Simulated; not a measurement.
# SnSeS (1T monolayer): band edges against the vacuum level

Aim: where the band edges of SnSeS (1T monolayer) lie below the vacuum, level by level.

Program: an electronic-structure code. Level of theory: density functionals and G0W0, plane waves, PAW, Coulomb interaction cut off across the vacuum. Results are calculated unless marked as measured.

This is a report of a sequence of runs, with most program output left out.

## Step 1: The starting structure

The cell holds 3 atoms: 1 Sn, 1 S and 1 Se. Its edges and angles: a = 3.697 Å, b = 3.697 Å, c = 29.300 Å, α = 90.0°, β = 90.0°, γ = 120.0°. Vacuum lies along c.

The structure was relaxed with PBEsol-D3(BJ). The runs that relaxed it are not among those shown. The Coulomb interaction is cut off across the vacuum.

## Step 2: PBEsol, 6×6×1 mesh

The cheap functional maps the bands first; the places of the edges decide which points the dearer methods must see.

This step: DFT, PBEsol, plane waves, PAW; PAW set soft_1.

input.yaml

```yaml
crystal:
  lattice:
    - [3.6969607494, 0.0, 0.0]
    - [-1.8484803747, 3.2016619258, 0.0]
    - [0.0, 0.0, 29.3]
  atoms:
    - { symbol: Sn, position: [0.0, 0.0, 0.5026077212] }
    - { symbol: S, position: [0.3333333333, 0.6666666667, 0.5523909744] }
    - { symbol: Se, position: [0.6666666667, 0.3333333333, 0.4476090256] }
  periodic: [true, true, false]
kpoints:
  mp_grid: { grid: [6, 6, 1] }
  band_path:
    path:
      - [0, 0, 0]
      - [0.5, 0, 0]
      - [0.3333333333333, 0.3333333333333, 0]
      - [0, 0, 0]
    npoints: 10
hamiltonian:
  xc: pbesol
  pseudopotentials: { kind: paw, paw: { folder: soft_1 }, xc_functional: pbe }
scf:
  occupations: { method: fermi_dirac, width: 0.02 }
  n_extra_bands: 5
output:
  eigenvalues: true
  write_density: true
  write_potential: true
  elf: true
  volumetric_format: npy
```

The run is started by

```
$ dft run input.yaml --threads 8 --pin off --max-ram 17510MiB --backend cpu --events-out ev --progress --plain --runs-dir out
```

It took 3.1 s on 8 threads of Arm Neoverse V1, shared host; peak memory 0.72 GiB.

Numbers from this step:

```
filled bands                    : 18
gap                             : 0.8725 eV
valence top at                  : Γ
conduction bottom at            : M
least direct gap                : 1.368 eV
cell height                     : 29.30 Å
thickness between outer atoms   : 3.070 Å
ionisation potential (top face) : 6.234 eV
electron affinity (top face)    : 5.361 eV
```

The gap is indirect, with the least direct gap 0.50 eV higher.

Table of planar mean of the electrostatic potential energy by height above the sheet's middle:

height above the sheet's middle (Å), planar mean of the electrostatic potential energy (eV) and a bar from the least value:
```
       -8       -0.2 #############################
       -7       -0.2 #############################
       -6       -0.2 #############################
       -5       -0.2 #############################
       -4       -0.2 #############################
       -3       -0.7 ############################
       -2       -6.8 ############
       -1       -9.5 #####
        0      -11.2 #
        1      -11.6 
        2       -7.8 ##########
        3       -0.3 #############################
        4        0.1 ##############################
        5        0.2 ##############################
        6        0.2 ##############################
        7        0.2 ##############################
        8        0.2 ##############################
```

## Step 3: HSE06, 6×6×1 mesh

The screened hybrid is the usual rung above semilocal functionals: a quarter of exact exchange, cut off beyond a few ångström.

This step: DFT, HSE06, plane waves, PAW; PAW set soft_1.

input.yaml

```yaml
crystal:
  lattice:
    - [3.6969607494, 0.0, 0.0]
    - [-1.8484803747, 3.2016619258, 0.0]
    - [0.0, 0.0, 29.3]
  atoms:
    - { symbol: Sn, position: [0.0, 0.0, 0.5026077212] }
    - { symbol: S, position: [0.3333333333, 0.6666666667, 0.5523909744] }
    - { symbol: Se, position: [0.6666666667, 0.3333333333, 0.4476090256] }
  periodic: [true, true, false]
kpoints:
  mp_grid: { grid: [6, 6, 1] }
  band_path:
    path: [[0.0, 0.0, 0.0], [0.5, 0.0, 0.0], [0.3333333333, 0.3333333333, 0.0]]
    npoints: 1
hamiltonian:
  xc: hse06
  pseudopotentials: { kind: paw, paw: { folder: soft_1 } }
scf:
  occupations: { method: fixed }
  n_extra_bands: 5
output:
  eigenvalues: true
```

Wall time 39 s (8 threads); peak memory 5 GiB; 4.6 min of CPU time.

This step gave:

```
gap                             : 1.649 eV
valence top at                  : Γ
conduction bottom at            : M
least direct gap                : 2.195 eV
cell height                     : 29.30 Å
thickness between outer atoms   : 3.070 Å
ionisation potential (top face) : 6.776 eV
electron affinity (top face)    : 5.128 eV
exact-exchange fraction         : 0.25
```

The gap stands +0.78 eV against PBEsol.

## Step 4: G0W0@PBEsol, 224 bands, 6×6×1 mesh

Now the one-shot GW correction: screening in the RPA, then the self-energy of the levels asked for. This step takes PAW set soft_1 files.

This step: G0W0 on PBEsol, plane waves, PAW; PAW set soft_1.

input.yaml

```yaml
crystal:
  lattice:
    - [3.6969607494, 0.0, 0.0]
    - [-1.8484803747, 3.2016619258, 0.0]
    - [0.0, 0.0, 29.3]
  atoms:
    - { symbol: Sn, position: [0.0, 0.0, 0.5026077212] }
    - { symbol: S, position: [0.3333333333, 0.6666666667, 0.5523909744] }
    - { symbol: Se, position: [0.6666666667, 0.3333333333, 0.4476090256] }
  periodic: [true, true, false]
kpoints:
  mp_grid: { grid: [6, 6, 1] }
hamiltonian:
  xc: pbesol
  pseudopotentials: { kind: paw, paw: { folder: soft_1 }, xc_functional: pbe }
scf:
  occupations: { method: fixed }
gw:
  n_empty_bands: 206
  ecut_chi: 41
  qp_bands: [v2, c2]
  qp_kpoints: band_edges
  screening: { model: contour_deformation }
```

The job ended after 42 s (8 threads; peak memory 3 GiB; 5.2 min of CPU time).

Numbers from this step:

```
bands summed                                 : 224
plane waves in the screening matrix          : 181
G0W0 gap on the mesh                         : 1.959 eV
k of the valence top                         : 0, 0, 0
k of the conduction bottom                   : 0, -0.5, 0
starting gap on the mesh                     : 0.8724 eV
least direct G0W0 gap on the computed points : 2.518 eV
```

The gap on the mesh goes from 0.87 eV to 1.96 eV, a correction of +1.09 eV. Between the two edge states, bare exchange in place of the xc potential would open the gap by 5.48 eV, and correlation takes back 4.40 eV.

## Step 5: G0W0@PBEsol, 529 bands, 6×6×1 mesh

Another rung: the empty bands reach about as high as the screening cutoff, so the two stay in balance.

Edit input.yaml of step 4 so:

```diff
@@ -17,5 +17,6 @@
   occupations: { method: fixed }
+  convergence: { dr2_threshold: 1.0e-10 }
 gw:
-  n_empty_bands: 206
-  ecut_chi: 41
+  n_empty_bands: 511
+  ecut_chi: 75.0
   qp_bands: [v2, c2]
```

It took 4.4 min on 8 threads; peak memory 8.6 GiB.

This step gave:

```
bands summed                                 : 529
plane waves in the screening matrix          : 539
G0W0 gap on the mesh                         : 1.995 eV
k of the valence top                         : 0, 0, 0
k of the conduction bottom                   : 0, -0.5, 0
starting gap on the mesh                     : 0.8725 eV
least direct G0W0 gap on the computed points : 2.523 eV
```

Against the run with 6×6×1 mesh, 206 empty bands, screening to 41 eV, PAW set soft_1 files, the gap moves by +0.04 eV.

## Step 6: Edges on one scale

Energies in eV below the vacuum level of the top face. Times are wall times on 8 threads of Arm Neoverse V1, shared host, good to a factor of about two.

```
                 level   mesh  ionisation potential  electron affinity  difference     time
                PBEsol  6×6×1                  6.23               5.36        0.87    3.1 s
                 HSE06  6×6×1                  6.78               5.13        1.65     39 s
G0W0@PBEsol, 224 bands  6×6×1                  6.40               4.44        1.96     42 s
G0W0@PBEsol, 529 bands  6×6×1                  6.71               4.71        2.00  4.4 min
```

## Step 7: Results

```yaml
pbesol: IP 6.23 eV, EA 5.36 eV
hse06: IP 6.78 eV, EA 5.13 eV
g0w0_pbesol_529_bands_short_of_the_band_limit: IP 6.71 eV, EA 4.71 eV
estimated_g0w0_limit: IP 6.93 eV, EA 4.91 eV
known_limits: not at the basis limit; coarse mesh for a sheet; no spin-orbit coupling
```

From 224 to 529 bands the ionisation potential grows by +0.31 eV while the gap changes by +0.04 eV. A line in one over the bands estimates limits of 6.93 eV and 4.91 eV. Against PBEsol, G0W0 at that limit moves the valence edge by −0.70 eV and the conduction edge by +0.45 eV. The sheet has a dipole: the vacuum levels of its two faces differ (by 0.31 eV in one of the runs), so the bottom face's values shift. Absolute G0W0 levels, the valence edge above all, usually converge more slowly with bands than the gap, and all values hold for this one mesh. The mesh in the plane is coarse for a sheet; gap and any exciton binding can still move on denser ones. The many-body steps are scalar-relativistic: spin-orbit coupling is not in them.

[Paths, hosts, dates, memory and timing lines, banners, echoed tables and standing remarks are left out of the program output.]

[Logs are printed without paths, hosts, clocks, repeated set-up lines and the standing remarks that a program may print on its own settings, such as how far it seeks lower states.]

[Runs of the session that timed out or met a known fault of the program may be left out.]

[Cells called generated may have been cut or substituted from an entry of the Crystallography Open Database or the Materials Project.]

[Hosts, paths, dates, database ids (printed as entryN), source tags and the programs' standing remarks are cut or masked in the printed files.]
